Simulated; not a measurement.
**From LDA to G0W0: ZrS2 (1T monolayer)**

How far does one-shot GW move the LDA gap of ZrS2 (1T monolayer)?

Main program and level: unnamed code; LDA, then G0W0 on it, plane waves, PAW.

## 1. Starting point

The cell holds 3 atoms: 1 Zr and 2 S. Its edges and angles: a = 4.083 Å, b = 4.083 Å, c = 33.800 Å, α = 90.0°, β = 90.0°, γ = 120.0°. Vacuum lies along c.

The start is a generated structure, not a measured one. The default PAW set here is soft_2. Its files were made with PBE. The Coulomb interaction is cut off across the vacuum.

## 2. Relaxing the structure

The structure is relaxed first.

This step: DFT, LDA, plane waves, PAW.

input.yaml

```yaml
crystal:
  lattice:
    - [4.0833875, 0.0, 0.0]
    - [-2.04169375, 3.5363173085, 0.0]
    - [0.0, 0.0, 33.8]
  atoms:
    - { symbol: Zr, position: [0.0, 0.0, 0.5] }
    - { symbol: S, position: [0.3333333333, 0.6666666667, 0.5490898114] }
    - { symbol: S, position: [0.6666666667, 0.3333333333, 0.4509101886] }
  periodic: [true, true, false]
kpoints:
  mp_grid: { grid: [6, 6, 1] }
hamiltonian:
  xc: lda
scf:
  occupations: { method: fermi_dirac, width: 0.02 }
relax:
  f_tol: 0.01
  max_steps: 100
  cell: {}
```

On the command line:

```sh
$ dft run input.yaml --threads 3 --pin off --max-ram 92160MiB --backend cuda --events-out ev --progress --plain --runs-dir out --devices 1 --max-vram 13GiB
```

Numbers of over 12 decimals in the logs are rounded to 6 here.

Output:

```text
GPUs: using 1 of 1 available (devices: 1).
Engine: dft, x86_64-unknown-linux-gnu
Pseudopotentials: kind: paw
Pseudopotential: Zr, paw, valence charge 12, recommended cutoff 420 eV (normal), Zr.paw
Pseudopotential: S, paw, valence charge 6, recommended cutoff 420 eV (normal), S.paw
Functional definition: SPW92
  exchange = slater_x
  correlation = pw_c
device memory: the entry about to start is reckoned to put 2.6 GiB on a device that reports 46.3 GiB free (of which the cap on the GPU budget leaves the run 13.0 GiB)
GPU FFT provider: cuFFT
GPU libraries: cuBLAS 13.8.2, cuFFT 12.4.0, cuSOLVER 12.3.4
Crystal: 3 atoms, lattice volume = 488.077 Å³
Basis set: ecut = 420 eV, 9497 PW (Γ)
Bands: 16, of which v1, the nominal top of the filled ones, is band 12 counted from 1 (11 counted from 0)
Symmetry: 12 space group operations
Space group: P-3m1 (ITA 164), of the structure as read, at distance tolerance 7.9e-5 Å
k-points: 7 of 36
Non-local potential: Zr, projectors of the file, l = 0: 3, l = 1: 2, l = 2: 2, l = 3: 2
Non-local potential: S, projectors of the file, l = 0: 2, l = 1: 2, l = 2: 2
PAW form: soft (Blöchl's): semilocal exchange-correlation on the pseudo side does not see the compensation charge
PAW frozen core: Zr, regenerated for the run's functional, and the local potential with it (the file was generated under x = pbe(κ = 0.804, μ = 0.219515), c = pbe(β = 0.066725))
PAW frozen core: S, regenerated for the run's functional, and the local potential with it (the file was generated under x = pbe(κ = 0.804, μ = 0.219515), c = pbe(β = 0.066725))
PAW one-centre angular grid: Zr, 590 points (default); XC on 64 Gauss nodes
PAW one-centre angular grid: S, 110 points (default); XC on 64 Gauss nodes
Initial density: superposition of atomic densities (neutral atoms: chi_scale 0, normalization atom), corrected by the library's trained network
Initial wavefunctions: pseudopotential atomic-orbital guess
GPU buffer pool allocated for 216000 grid points (all kernels)
GPU transforms: local potential and band sums: pruned to the plane-wave sphere, on 27×27×225
Functional: x = slater, c = lda
SCF iter   1: F=—  HF=-5818.757109 eV  |F-HF|=—  |Δ(HF+E_count)|=         —  Δρ=3.77e-3  dr2=2.07e-1  ethr=1.77e-3  ⟨swp⟩=13.7  Hψ=918  notcnv=0
preconditioner: auto → none  [insulator: Δε(μ)=0.760 eV  Ē_g=5.900 eV  σ=0.020 eV  W_gap=1.00  n_scr=16 (ndim 8)  ℏωp=6.7 eV  f_vac=0.789  D(μ)=0.00/eV (n_scr^D=0)  ε∞_Penn≈2.3]
SCF iter   2: F=—  HF=-5818.856438 eV  |F-HF|=—  |Δ(HF+E_count)|=   9.93e-2  Δρ=6.56e-3  dr2=7.75e-1  ethr=8.62e-4  ⟨swp⟩=3.7  Hψ=278  notcnv=0  recentre
SCF iter   3: F=—  HF=-5818.730087 eV  |F-HF|=—  |Δ(HF+E_count)|=   1.26e-1  Δρ=1.08e-3  dr2=3.53e-3  ethr=8.62e-4  ⟨swp⟩=3.3  Hψ=226  notcnv=0
SCF iter   4: F=—  HF=-5818.732431 eV  |F-HF|=—  |Δ(HF+E_count)|=   2.34e-3  Δρ=8.23e-4  dr2=5.95e-3  ethr=1.47e-5  ⟨swp⟩=3.1  Hψ=278  notcnv=0
SCF iter   5: F=—  HF=-5818.731407 eV  |F-HF|=—  |Δ(HF+E_count)|=   1.02e-3  Δρ=3.70e-4  dr2=1.22e-3  ethr=1.47e-5  ⟨swp⟩=3.6  Hψ=248  notcnv=0
SCF iter   6: F=—  HF=-5818.731156 eV  |F-HF|=—  |Δ(HF+E_count)|=   2.51e-4  Δρ=5.71e-5  dr2=3.41e-5  ethr=5.10e-6  ⟨swp⟩=2.7  Hψ=227  notcnv=0
SCF iter   7: F=—  HF=-5818.731162 eV  |F-HF|=—  |Δ(HF+E_count)|=   6.15e-6  Δρ=2.13e-5  dr2=3.30e-6  ethr=1.42e-7  ⟨swp⟩=3.0  Hψ=205  notcnv=0
SCF iter   8: F=-5818.731162 eV  HF=-5818.731162 eV  |F-HF|=3.75e-9  |Δ(HF+E_count)|=   7.80e-7  Δρ=1.70e-6  dr2=5.08e-9  ethr=4.17e-10  ⟨swp⟩=5.7  Hψ=637  notcnv=0
SCF 1 converged in 8 iterations: F = -5818.731162 eV  dr2 = 5.08e-9
  greatest PAW one-centre occupation: 0.997 electrons in one spin orbital (limit 2), on the Zr atom at site 0 (counted from 0), in its partial waves of l = 0
relax step   1: F+E_penalty+E_count = -5818.73116156 eV  Δ(F+E_penalty+E_count) = +0.000e0 eV  max|allowed force component| = 2.933e0 eV/Å  Δτ_max = 0.0000 Å  P = -12.216 N/m  Ω = 488.077 Å³  fix = [c, alpha, beta]  reactions: c -0.000 N/m  (8 SCF iters, dr2 threshold 1.00e-7 eV, accepted)
[... from here on, the SCF cycles and remarks between the steps are left out ...]
relax step   2: F+E_penalty+E_count = -5819.91028228 eV  Δ(F+E_penalty+E_count) = -1.179e0 eV  max|allowed force component| = 1.788e0 eV/Å  Δτ_max = 0.1949 Å  P = -10.787 N/m  Ω = 476.601 Å³  energy of the carried Pulay correction = +1.232e-4 eV  fix = [c, alpha, beta]  reactions: c -0.000 N/m  (7 SCF iters, dr2 threshold 3.00e-7 eV, accepted)
relax step   3: F+E_penalty+E_count = -5820.75412544 eV  Δ(F+E_penalty+E_count) = -8.438e-1 eV  max|allowed force component| = 1.719e-1 eV/Å  Δτ_max = 0.1951 Å  P = -4.986 N/m  Ω = 444.231 Å³  energy of the carried Pulay correction = +4.872e-4 eV  fix = [c, alpha, beta]  reactions: c -0.000 N/m  (7 SCF iters, dr2 threshold 3.00e-7 eV, accepted)
relax step   4: F+E_penalty+E_count = -5821.02445154 eV  Δ(F+E_penalty+E_count) = -2.703e-1 eV  max|allowed force component| = 5.930e-1 eV/Å  Δτ_max = 0.0587 Å  P = -1.006 N/m  Ω = 405.245 Å³  energy of the carried Pulay correction = +9.608e-4 eV  fix = [c, alpha, beta]  reactions: c -0.000 N/m  (6 SCF iters, dr2 threshold 3.00e-7 eV, accepted)
relax step   5: F+E_penalty+E_count = -5821.09905264 eV  Δ(F+E_penalty+E_count) = -7.460e-2 eV  max|allowed force component| = 2.406e-1 eV/Å  Δτ_max = 0.1521 Å  P = +0.804 N/m  Ω = 371.482 Å³  energy of the carried Pulay correction = +1.406e-3 eV  fix = [c, alpha, beta]  reactions: c +0.000 N/m  (7 SCF iters, dr2 threshold 3.00e-7 eV, accepted)
relax step   6: F+E_penalty+E_count = -5821.11585564 eV  Δ(F+E_penalty+E_count) = -1.680e-2 eV  max|allowed force component| = 2.726e-2 eV/Å  Δτ_max = 0.0491 Å  P = -0.156 N/m  Ω = 383.392 Å³  energy of the carried Pulay correction = +1.245e-3 eV  fix = [c, alpha, beta]  reactions: c -0.000 N/m  (6 SCF iters, dr2 threshold 3.00e-7 eV, accepted)
relax step   7: F+E_penalty+E_count = -5821.11630587 eV  Δ(F+E_penalty+E_count) = -4.502e-4 eV  max|allowed force component| = 5.268e-3 eV/Å  Δτ_max = 0.0058 Å  P = +0.005 N/m  Ω = 381.686 Å³  energy of the carried Pulay correction = +1.268e-3 eV  fix = [c, alpha, beta]  reactions: c +0.000 N/m  (6 SCF iters, dr2 threshold 4.64e-8 eV, accepted)
relax step   8: F+E_penalty+E_count = -5821.11514825 eV  Δ(F+E_penalty+E_count) = +1.158e-3 eV  max|allowed force component| = 5.326e-3 eV/Å  Δτ_max = 0.0000 Å  P = +0.003 N/m  Ω = 381.686 Å³  fix = [c, alpha, beta]  reactions: c +0.000 N/m  stress off target by 2.78e-3 N/m on what of the cell is left free  SCF on the basis re-selected at this cell (its energy is not comparable with the rows above)  (6 SCF iters)
basis re-selected at this cell: Δ(F+E_penalty+E_count) = +1.158e-3 eV, ΔP = -0.002 N/m vs the last step (what re-selecting the basis moved, of the pressure what is left beyond the Pulay correction that the steps carried, after the strain that the cell walked since its last selection, with what the two solves' SCF thresholds leave and, on support functions, any second-order correction that the steps lacked; it is no measure of the basis error at this ecutwfc). The dense FFT grid was sized anew with the basis: this SCF ran on 25×25×240 points, the steps before it on 30×30×240, so part of this shift can come from that change (see relax.cell in the input reference). [rest of the remark cut]
SCF converged after 6 iterations
Free energy (F): -5821.115148 eV
Harris-Foulkes:  -5821.115148 eV  (|F-HF|=4.55e-12)
Internal energy: -5821.115148 eV  (E = F + TS)
E sigma→0 (E₀):  -5821.115148 eV
Fermi energy:    -6.017043 eV
--- Per-component energies (eV) ---
  E_band       = -487.954296
  E_kinetic    = 549.605163
  E_local      = -33846.309018  (includes V_loc(G=0)·N_el)
  E_nonlocal   = 140.914937
  E_hartree    = 16564.513875
  E_xc         = -354.138747
  E_vxc        = -367.507089  (∫ρ·V_xc dr)
  E_paw        = -3986.162978  (= ΣΔE_a)
  E_vpaw       = -93.685849  (= ΣTr[D̂ρ^β])
  E_aug_tail   = 0.000024  (compensation charges beyond the density's cutoff)
  E_ewald      = 15109.784800
  E_core_change = 0.676796  (= ΣΔE_core)
  E_smearing   = -0.000000  (= −TS)
  E_closure    = 0.000000  (closes the sum)
  Σ components = -5821.115148   (vs F -5821.115148, Δ=0.00e0)
--- Forces (eV/Å), atoms counted from 1 ---
  atom   1  Zr    -0.00000000     0.00000000     0.00000000
  atom   2  S      0.00000000    -0.00000000     0.00532596
  atom   3  S      0.00000000     0.00000000    -0.00532596
  max |Σ_I F_I| component: 1.85e-17 eV/Å
--- 2D stress c σ (N/m, compression-positive) ---
        0.002775       0.000000       0.000000
        0.000000       0.002775       0.000000
        0.000000       0.000000       0.000000
  P = ½ c Tr σ = 0.0028 N/m
--- Band table (eV; the first three rows and the last of 7) ---
  k-point 0: bands = [... 8 lower, -9.2770, -7.4843, -6.5022, -6.5022, -4.9459, -4.9459, -3.9812, -1.1381]
  k-point 1: bands = [... 8 lower, -9.1130, -8.0129, -7.1335, -7.0019, -4.9320, -4.1395, -3.5951, -1.9962]
  k-point 2: bands = [... 8 lower, -9.0468, -8.9850, -7.5148, -7.3627, -5.3422, -3.3540, -3.0351, -1.2394]
  k-point 6: bands = [... 8 lower, -9.7819, -8.4246, -8.4246, -8.1579, -4.1756, -3.3456, -3.3456, -1.0854]
--- Relaxed structure (7 steps of the walk, 7 accepted, 1 SCFs on fresh bases) ---
  F+E_penalty+E_count = -5821.11514825 eV   max|allowed force component| = 5.326e-3 eV/Å   (the final SCF, on the basis selected at the relaxed cell)
  cell:  # Å, volume = 381.6857 Å³
    - [3.611015, 0.0, 0]
    - [-1.805507, 3.127231, 0]
    - [0, 0, 33.8]
  atoms:
    - { symbol: Zr, position: [0, 0, 0.5] }
    - { symbol: S, position: [0.333333, 0.666667, 0.542511] }
    - { symbol: S, position: [0.666667, 0.333333, 0.457489] }
```

Elapsed: 20 s, on 1 × NVIDIA H100 80GB HBM3 (shared by 6 runs) with 3 threads of AMD EPYC 7R13 (Zen 3), shared host; peak memory 1 GiB.

Relaxation path:

```
step  energy less that of the first step (eV)  largest force component (eV/Å)  volume (Å³)
   1                                   0.0000                          2.9331       488.08
   2                                  -1.1791                          1.7877       476.60
   3                                  -2.0230                          0.1719       444.23
   4                                  -2.2933                          0.5930       405.25
   5                                  -2.3679                          0.2406       371.48
   6                                  -2.3847                          0.0273       383.39
   7                                  -2.3851                          0.0053       381.69
  8*                                  -2.3840                          0.0053       381.69
```

Relaxation steps marked * repeat the geometry before them on a plane-wave basis chosen anew for their cell, so energy and pressure can jump there.

The run keeps the 12 symmetry operations that it works with, so distortions that break them were not tested.

```
cell as run  before  after   change
      a (Å)   4.083  3.611  -11.6 %
      b (Å)   4.083  3.611  -11.6 %
```

The atoms that moved most (Å, along periodic axes as changes of fractional coordinates times the final cell, across vacuum about the mean position):

```
atom     dx     dy      dz  length
  S3  0.000  0.000   0.222   0.222
  S2  0.000  0.000  -0.222   0.222
```

The relaxed structure:

```
Zr S
1.0
     3.61101    0.00000    0.00000
    -1.80551    3.12723    0.00000
     0.00000    0.00000   33.80000
Zr S
1 2
Direct
  0.00000 0.00000 0.50000
  0.33333 0.66667 0.54251
  0.66667 0.33333 0.45749
```

The program's warnings for this run: band table not solved further.

## 3. Bands along the symmetry lines

Levels along a band path and on the mesh show where this functional puts the band edges.

The cell differs from the one that the last finished run ended in (c 33.800 → 28.900 Å).

input.yaml

```yaml
crystal:
  lattice:
    - [3.6110148621, 0.0, 0.0]
    - [-1.8055074311, 3.127230604, 0.0]
    - [0.0, 0.0, 28.9]
  atoms:
    - { symbol: Zr, position: [0.0, 0.0, 0.5] }
    - { symbol: S, position: [0.3333333333, 0.6666666667, 0.5497185751] }
    - { symbol: S, position: [0.6666666667, 0.3333333333, 0.4502814249] }
  periodic: [true, true, false]
kpoints:
  mp_grid: { grid: [6, 6, 1] }
  band_path:
    path:
      - [0, 0, 0]
      - [0.5, 0, 0]
      - [0.3333333333333, 0.3333333333333, 0]
      - [0, 0, 0]
    npoints: 10
hamiltonian:
  xc: lda
scf:
  occupations: { method: fermi_dirac, width: 0.02 }
  n_extra_bands: 5
output:
  eigenvalues: true
  forces: true
  stress: true
  write_density: true
  write_potential: true
  elf: true
  volumetric_format: npy
```

Output:

```text
[...]
GPUs: using 1 of 1 available (devices: 1).
[...]
GPU FFT provider: cuFFT
GPU libraries: cuBLAS 13.8.2, cuFFT 12.4.0, cuSOLVER 12.3.4
Crystal: 3 atoms, lattice volume = 326.353 Å³
Basis set: ecut = 420 eV, 6301 PW (Γ)
Bands: 17, of which v1, the nominal top of the filled ones, is band 12 counted from 1 (11 counted from 0)
Symmetry: 12 space group operations
[...]
k-points: 7 of 36
[...]
GPU buffer pool allocated for 125000 grid points (all kernels)
[...]
SCF iter   1: F=—  HF=-5821.122237 eV  |F-HF|=—  |Δ(HF+E_count)|=         —  Δρ=2.91e-3  dr2=3.83e-2  ethr=1.77e-3  ⟨swp⟩=12.3  Hψ=1072  notcnv=0
[...]
SCF iter   7: F=-5821.115101 eV  HF=-5821.115101 eV  |F-HF|=2.75e-8  |Δ(HF+E_count)|=   1.05e-7  Δρ=5.28e-6  dr2=7.79e-8  ethr=4.17e-10  ⟨swp⟩=21.0  Hψ=1290  notcnv=0
SCF 1 converged in 7 iterations: F = -5821.115101 eV  dr2 = 7.79e-8
[...]
NSCF: frozen V_eff on 31 k-points, pencils in batches of 32, up to order 76
WARN: The output density's exchange-correlation potential varies sharply where the density is thin. Do not read a vacuum level from v_tot or v_xc, or from such a field of the output density. On a cell that repeats whose density bears no net charge and no dipole along the vacuum's axis use v_es (v_loc + v_h of the components); under efield.dipole_correction with no amplitude use v_es + v_field, which holds any externa [...]
SCF converged after 7 iterations
Free energy (F): -5821.115101 eV
[...]
Internal energy: -5821.115101 eV  (E = F + TS)
E sigma→0 (E₀):  -5821.115101 eV
Fermi energy:    -6.016819 eV
[...]
--- Forces (eV/Å), atoms counted from 1 ---
  atom   1  Zr     0.00000000    -0.00000000     0.00000000
  atom   2  S      0.00000000    -0.00000000     0.00369635
  atom   3  S     -0.00000000     0.00000000    -0.00369635
  max |Σ_I F_I| component: 1.85e-17 eV/Å
--- 2D stress c σ (N/m, compression-positive) ---
        0.003245       0.000000       0.000000
        0.000000       0.003245       0.000000
        0.000000       0.000000       0.000000
  P = ½ c Tr σ = 0.0032 N/m
--- Band table (eV; the first three rows and the last of 7) ---
  k-point 0: bands = [... 8 lower, -9.2768, -7.4842, -6.5020, -6.5020, -4.9455, -4.9455, -3.9809, -1.1378, ... 1 higher]
  k-point 1: bands = [... 8 lower, -9.1128, -8.0127, -7.1333, -7.0018, -4.9318, -4.1392, -3.5948, -1.9959, ... 1 higher]
  k-point 2: bands = [... 8 lower, -9.0466, -8.9848, -7.5146, -7.3625, -5.3419, -3.3537, -3.0348, -1.2392, ... 1 higher]
  k-point 6: bands = [... 8 lower, -9.7817, -8.4244, -8.4244, -8.1578, -4.1753, -3.3453, -3.3453, -1.0851, ... 1 higher]
```

Run time: 11 s. Hardware: 1 × NVIDIA H100 80GB HBM3 (shared by 6 runs) with 3 threads; peak memory 0.95 GiB; 5.3 s of CPU time.

In the SCF lines HF is the Harris–Foulkes energy and dr2 the Hartree energy of the density residual, in eV; the loop may stop once dr2 is under the threshold and the program's other checks hold. Hψ counts applications of the Hamiltonian.

Numbers from this step:

| Item | Value |
| --- | --- |
| filled bands | 12 |
| gap | 0.9785 eV |
| valence top at | Γ |
| conduction bottom at | M |
| least direct gap | 1.556 eV |
| cell height | 28.90 Å |
| thickness between outer atoms | 2.874 Å |
| ionisation potential (top face) | 6.502 eV |
| electron affinity (top face) | 5.524 eV |

Over mesh and path the gap is 0.978 eV, from k = Γ to k = (0.500, 0.000, 0.000). The least direct gap found is 1.556 eV, at k = Γ. The program's warnings for this run: xc potential rough in thin density.

The electronic bands at the labelled points (eV, zero at the top of the highest nominally filled band):

```
  point  band 9  band 10  band 11  band 12  band 13  band 14  band 15  band 16
      Γ   -2.77    -0.98     0.00     0.00     1.56     1.56     2.52     5.36
halfway   -2.50    -2.44    -0.92    -0.51     1.36     2.83     3.21     4.60
      M   -2.55    -2.42    -1.24    -0.96     0.98     3.43     3.77     5.78
halfway   -2.37    -2.23    -1.88    -1.31     1.73     3.34     3.42     5.14
      K   -3.28    -1.92    -1.92    -1.66     2.33     3.16     3.16     5.42
halfway   -2.86    -2.07    -1.65    -0.53     2.00     2.30     3.56     4.61
      Γ   -2.77    -0.98     0.00     0.00     1.56     1.56     2.52     5.36
```

ELF in the ca plane at fractional y = 0.000, with atoms of Zr within 0.2 Å of it. It is the smooth field of the valence electrons, not physical close to the nuclei.

Values, 5 rows by 16 columns, each cell a mean:
```
0.00 0.00 0.00 0.00 0.00 0.01 0.08 0.17 0.61 0.53 0.15 0.05 0.00 0.00 0.00 0.00
0.00 0.00 0.00 0.00 0.00 0.06 0.42 0.63 0.27 0.33 0.65 0.32 0.03 0.00 0.00 0.00
0.00 0.00 0.00 0.00 0.00 0.11 0.59 0.77 0.38 0.50 0.77 0.48 0.06 0.00 0.00 0.00
0.00 0.00 0.00 0.00 0.00 0.04 0.32 0.50 0.33 0.33 0.52 0.23 0.02 0.00 0.00 0.00
0.00 0.00 0.00 0.00 0.00 0.00 0.05 0.13 0.59 0.55 0.09 0.03 0.00 0.00 0.00 0.00
```
Columns run along c (16.0 Å, from fractional 0.20 to 0.75 of the cell), rows up along a (3.6 Å). Atoms in or near the plane, at fractional coordinates: Zr at (0.50, 0.00).

Valence density in the ca plane at fractional y = 0.000, with atoms of Zr within 0.2 Å of it. It is the smooth field of the valence electrons, not physical close to the nuclei.

Values in e/Å³, 5 rows by 16 columns, each cell a mean:
```
0.0 0.0 0.0 0.0 0.0 0.0 0.0 0.2 2.4 1.8 0.1 0.0 0.0 0.0 0.0 0.0
0.0 0.0 0.0 0.0 0.0 0.0 0.1 0.3 0.4 0.3 0.2 0.0 0.0 0.0 0.0 0.0
0.0 0.0 0.0 0.0 0.0 0.0 0.1 0.4 0.2 0.3 0.3 0.1 0.0 0.0 0.0 0.0
0.0 0.0 0.0 0.0 0.0 0.0 0.1 0.2 0.6 0.5 0.2 0.0 0.0 0.0 0.0 0.0
0.0 0.0 0.0 0.0 0.0 0.0 0.0 0.2 2.8 2.1 0.1 0.0 0.0 0.0 0.0 0.0
```
Columns run along c (16.0 Å, from fractional 0.20 to 0.75 of the cell), rows up along a (3.6 Å). Atoms in or near the plane, at fractional coordinates: Zr at (0.50, 0.00).

(Part 1 of 2 ends here.)

[Paths, hosts, dates, memory and timing lines, banners, echoed tables and standing remarks are left out of the program output.]

[Logs are printed without paths, hosts, clocks, repeated set-up lines and the standing remarks that a program may print on its own settings, such as how far it seeks lower states.]

[Runs of the session that timed out or met a known fault of the program may be left out.]

[Cells called generated may have been cut or substituted from an entry of the Crystallography Open Database or the Materials Project.]

[Hosts, paths, dates, database ids (printed as entryN), source tags and the programs' standing remarks are cut or masked in the printed files.]
